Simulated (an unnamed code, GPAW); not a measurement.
# Work function of Ta2NOS MXene under honeycomb BP, AB at several levels, part 3 of 4

How far do functional and basis move the work function of Ta2NOS MXene under honeycomb BP, AB?

GPAW 26.7.0 and the unnamed code; unnamed-code plane waves; layer without images along its normal, relaxation of atoms and in-plane cell, with D3(BJ) dispersion; PAW set soft_1 (the session's first sound run).

So far, upper work function (eV): step 3 (the slab's potential, PBE, GPAW) 5.01; step 4 (RPBE) 4.90; step 5 (LDA) 5.26.

**6. OptPBE vdW: xc = "optPBE-vdW"**

Level of this step: GPAW, PAW setups; slab in vacuum (GPAW).

The same geometry under optPBE-vdW, to see how far the functional moves the levels against the vacuum (the van der Waals functionals take revPBE setups).

run.py

```python
import json
import numpy as np
from ase import Atoms
from gpaw import GPAW, PW

slab = Atoms(
    ['S', 'Ta', 'N', 'Ta', 'O', 'P', 'B'],
    positions=[
        [0.00000, 1.84464, 8.00000],
        [1.59750, 0.92232, 9.61999],
        [-0.00000, 0.00000, 10.85688],
        [0.00000, 1.84464, 11.96541],
        [1.59750, 0.92232, 13.00978],
        [-0.00000, 0.00000, 16.21324],
        [1.59750, 0.92232, 16.21177]],
    cell=[[3.19501, 0.0, 0.0], [-1.5975, 2.76696, -0.0], [0.0, -0.0, 24.2132]],
    pbc=[True, True, False],
    magmoms=[0.0, 1.0, 0.0, 1.0, 0.0, 0.0, 0.0])

slab.calc = GPAW(mode=PW(500), xc='optPBE-vdW', kpts={'size': (12, 12, 1), 'gamma': True},
                 occupations={'name': 'fermi-dirac', 'width': 0.05}, nbands='200%',
                 convergence={'density': 1e-05}, maxiter=200,
                 poissonsolver={'dipolelayer': 'xy'},
                 symmetry={'tolerance': 1e-3}, txt='slab.txt')
result = {}
energy = slab.get_potential_energy()
fermi = slab.calc.get_fermi_level()
v = slab.calc.get_electrostatic_potential().mean((0, 1)) - fermi
n = slab.calc.get_pseudo_density().mean((0, 1))
L = slab.cell[2, 2]
z = np.arange(len(v)) * L / len(v)
low, high = slab.positions[:, 2].min(), slab.positions[:, 2].max()
below, above = np.interp([low - 5.8, high + 5.8], z, v)
slopes = [np.interp(x, z, np.gradient(v, z)) for x in (low - 5.8, high + 5.8)]
eps = np.array([[slab.calc.get_eigenvalues(k, s) for k in range(len(slab.calc.get_ibz_k_points()))]
                for s in range(slab.calc.get_number_of_spins())]) - fermi
top, bottom = eps[eps < 0].max(), eps[eps > 0].min()
dipole = slab.get_dipole_moment()[2]
print(f'energy {energy:.4f} eV, Fermi level {fermi:.4f} eV, dipole {dipole:.5f} e A')
print(f'potential 5.8 A off the faces, from the Fermi level: lower {below:.4f} eV, upper {above:.4f} eV')
print(f'slope of the potential there: lower {slopes[0]:.5f}, upper {slopes[1]:.5f} eV/A')
print(f'nearest levels on the mesh: {top:.4f} and {bottom:.4f} eV')
print('magnetic moment', round(slab.get_magnetic_moment(), 3))
result.update(energy=energy, fermi=fermi, dipole=dipole, below=below, above=above, slopes=slopes, edges=[top, bottom],
              z=z.tolist(), v=v.tolist(), n=n.tolist(), positions=slab.positions.tolist(),
              forces=slab.get_forces(apply_constraint=False).tolist(), moments=slab.get_magnetic_moments().tolist())
json.dump(result, open('result.json', 'w'))
```

The run is started by

```
$ OMP_NUM_THREADS=1 OPENBLAS_NUM_THREADS=1 python run.py
```

Output:

```text
energy -105.8082 eV, Fermi level 1.2169 eV, dipole 0.00492 e A
potential 5.8 A off the faces, from the Fermi level: lower 5.2971 eV, upper 5.2004 eV
slope of the potential there: lower -0.00012, upper 0.00043 eV/A
nearest levels on the mesh: -0.0392 and 0.0782 eV
magnetic moment 0.0
```

This step gave:

* dipole along the normal: 0.004919 e·Å
* levels nearest the Fermi level on the mesh: -0.03921, 0.07820 eV from the Fermi level
* upper work function: 5.200 eV
* lower work function: 5.297 eV

Electrostatic potential energy of an electron (without an applied field's), less the Fermi level, planar mean against z:

```
z (Å)  electrostatic potential energy of an electron (without an applied field's), less the Fermi level, planar mean (eV)
  0.0                                                                                                                5.25
  0.5                                                                                                                5.30
  1.0                                                                                                                5.30
  1.5                                                                                                                5.30
  2.0                                                                                                                5.30
  2.5                                                                                                                5.30
  3.0                                                                                                                5.30
  3.5                                                                                                                5.30
  4.0                                                                                                                5.30
  4.5                                                                                                                5.30
  5.0                                                                                                                5.29
  5.5                                                                                                                5.27
  6.0                                                                                                                5.19
  6.5                                                                                                                4.82
  7.0                                                                                                                3.07
  7.5                                                                                                               -4.60
  8.0                                                                                                               -18.7
  8.5                                                                                                               -7.96
  9.0                                                                                                               -10.1
  9.5                                                                                                               -22.9
 10.0                                                                                                               -17.1
 10.5                                                                                                               -9.89
 11.0                                                                                                               -14.1
 11.5                                                                                                               -15.9
 12.0                                                                                                               -24.4
 12.5                                                                                                               -14.1
 13.0                                                                                                               -12.2
 13.5                                                                                                               0.575
 14.0                                                                                                                4.30
 14.5                                                                                                                4.53
 15.0                                                                                                                3.09
 15.5                                                                                                               -3.10
 16.0                                                                                                               -21.2
 16.5                                                                                                               -18.0
 17.0                                                                                                               -1.62
 17.5                                                                                                                3.54
 18.0                                                                                                                4.81
 18.5                                                                                                                5.11
 19.0                                                                                                                5.18
 19.5                                                                                                                5.19
 20.0                                                                                                                5.20
 20.5                                                                                                                5.20
 21.0                                                                                                                5.20
 21.5                                                                                                                5.20
 22.0                                                                                                                5.20
 22.5                                                                                                                5.20
 23.0                                                                                                                5.20
 23.5                                                                                                                5.20
 24.0                                                                                                                5.22
```

The upper face's work function is 5.200 eV, against 5.007 eV in the first plane-wave PBE run at this geometry.

**7. Real-space grid: mode = "fd"**

A real-space grid is a second complete basis, so it checks the plane-wave result.

run.py: that of step 6 with these lines changed.

```diff
@@ -3,3 +3,3 @@
 from ase import Atoms
-from gpaw import GPAW, PW
+from gpaw import GPAW
 
@@ -19,3 +19,3 @@
 
-slab.calc = GPAW(mode=PW(500), xc='optPBE-vdW', kpts={'size': (12, 12, 1), 'gamma': True},
+slab.calc = GPAW(mode='fd', h=0.18, xc='PBE', kpts={'size': (12, 12, 1), 'gamma': True},
                  occupations={'name': 'fermi-dirac', 'width': 0.05}, nbands='200%',
```

Output:

```text
energy -56.7421 eV, Fermi level -5.0307 eV, dipole 0.00219 e A
potential 5.8 A off the faces, from the Fermi level: lower 5.0530 eV, upper 5.0084 eV
slope of the potential there: lower -0.00000, upper 0.00000 eV/A
nearest levels on the mesh: -0.0355 and 0.0728 eV
magnetic moment -0.0
```

Numbers from this step:

| Item | Value |
| --- | --- |
| dipole along the normal | 0.002190 e·Å |
| levels nearest the Fermi level on the mesh | -0.03546, 0.07281 eV from the Fermi level |
| upper work function | 5.008 eV |
| lower work function | 5.053 eV |

The upper face's work function is 5.008 eV, against 5.007 eV in the first plane-wave PBE run at this geometry.

**8. Atomic orbitals: mode = "lcao"**

Atom-centred orbitals end a few angstrom from the surface, which tests how much the density's tail matters.

run.py: that of step 7 with these lines changed.

```diff
@@ -19,4 +19,4 @@
 
-slab.calc = GPAW(mode='fd', h=0.18, xc='PBE', kpts={'size': (12, 12, 1), 'gamma': True},
-                 occupations={'name': 'fermi-dirac', 'width': 0.05}, nbands='200%',
+slab.calc = GPAW(mode='lcao', basis='dzp', h=0.18, xc='PBE', kpts={'size': (12, 12, 1), 'gamma': True},
+                 occupations={'name': 'fermi-dirac', 'width': 0.05}, nbands='120%',
                  convergence={'density': 1e-05}, maxiter=200,
```

Output:

```text
energy -54.2023 eV, Fermi level -5.0263 eV, dipole 0.00473 e A
potential 5.8 A off the faces, from the Fermi level: lower 5.0746 eV, upper 4.9780 eV
slope of the potential there: lower -0.00000, upper -0.00000 eV/A
nearest levels on the mesh: -0.0490 and 0.0970 eV
magnetic moment -0.0
```

Numbers from this step:

| Quantity | Value |
| --- | --- |
| dipole along the normal | 0.004727 e·Å |
| levels nearest the Fermi level on the mesh | -0.04903, 0.09699 eV from the Fermi level |
| upper work function | 4.978 eV |
| lower work function | 5.075 eV |

The upper face's work function is 4.978 eV, against 5.007 eV in the first plane-wave PBE run at this geometry.

**9. Result by level**

The series side by side:

```
no.         run  upper work function (eV)  lower work function (eV)
  1          pw                     5.007                     5.053
  2        RPBE                     4.898                     4.953
  3         LDA                     5.262                     5.316
  4  optPBE vdW                     5.200                     5.297
  5          fd                     5.008                     5.053
  6        lcao                     4.978                     5.075
```

[end of part 3 of 4]

[Logs are printed without paths, hosts, clocks, repeated set-up lines and the standing remarks that a program may print on its own settings, such as how far it seeks lower states.]

[Hosts, paths, dates, database ids (printed as entryN), source tags and the programs' standing remarks are cut or masked in the printed files.]
